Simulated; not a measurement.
# PtC (model cell, started as zinc blende): heat capacity C_V against temperature, fitted and tested on a withheld row

System: PtC (model cell, started as zinc blende), 1 Pt and 1 C in the cell, space group F-43m. Cell as run: a = 3.336, b = 3.336, c = 3.336 Å, angles 60.0, 60.0, 60.0°, 2 atoms. From the study “PtC (model cell, started as zinc blende): phonons and vibrational spectra”.

Method: DFT PBE, scalar-relativistic, plane waves, PAW. Settings shared by all rows: cutoff 420 eV, 16×16×16 k-mesh, 4×4×4 q-mesh, Methfessel-Paxton occupations, smearing width 0.15 eV. The program's warnings: phonon interpolation lacks quadrupole term. Spin-orbit coupling is left out, which can matter for the heavy elements here. The starting cell was built on a prototype and not taken from a measurement, so the phase need not exist. These are harmonic frequencies at zero temperature: anharmonic shifts, linewidths and thermal expansion are left out.

Harmonic thermodynamic functions per atom, from the density of states. Interpolated from a 4×4×4 q mesh.

Computed values, one withheld:

```csv
temperature (K),heat capacity C_V (J/mol-atom/K)
0,0.00
50,8.06
100,11.38
200,16.36
300,19.83
400,21.70
500,?
600,23.36
700,23.76
800,24.02
900,24.21
1000,24.34
```

Q: What heat capacity C_V should the row at temperature = 500 K hold? Fit a suitable law to the other rows.

**Law.** At high temperature the harmonic heat capacity approaches 3R as C_V = 3R (1 − Θ²/20T² + b/T⁴), a parabola in 1/T², with Θ the second-moment Debye temperature. Only rows above 0.85 × 3R are used. In symbols, C_V = c0 + c1 w + c2 w², w = 10⁴/T², with heat capacity C_V in J/mol-atom/K.

**Fit.** Least squares on 6 rows gives c0 = 24.9317, c1 = -60.3781 and c2 = 138.719.

```
temperature (K)         w  computed     fit  computed − fit
            400    0.0625     21.70  21.700           0.000
            600  0.027778     23.36  23.362          -0.002
            700  0.020408     23.76  23.757           0.003
            800  0.015625     24.02  24.022          -0.002
            900  0.012346     24.21  24.207           0.003
           1000      0.01     24.34  24.342          -0.002
```

The intercept, 24.93, stands against 3R = 24.94 J/(mol K). From the linear term, Θ = √(−20 × 10⁴ c1 / c0) = 696 K.

**Prediction.** At temperature = 500 K, w = 0.04, so the law predicts 22.739 J/mol-atom/K. The computed value is 22.74 J/mol-atom/K, within one unit of its last digit of the prediction. The row lies between fitted rows, so this is an interpolation. The miss is of the size of the rounding of the printed values.

The run (DFPT phonons, PBE, PtC, 2 atoms, k-mesh 16×16×16, cutoff 420 eV, q-mesh 4×4×4) took 8 min on 4 threads of Arm Neoverse V1, shared host.

[Logs are printed without paths, hosts, clocks, repeated set-up lines and the standing remarks that a program may print on its own settings, such as how far it seeks lower states.]

[Hosts, paths, dates, database ids (printed as entryN), source tags and the programs' standing remarks are cut or masked in the printed files.]
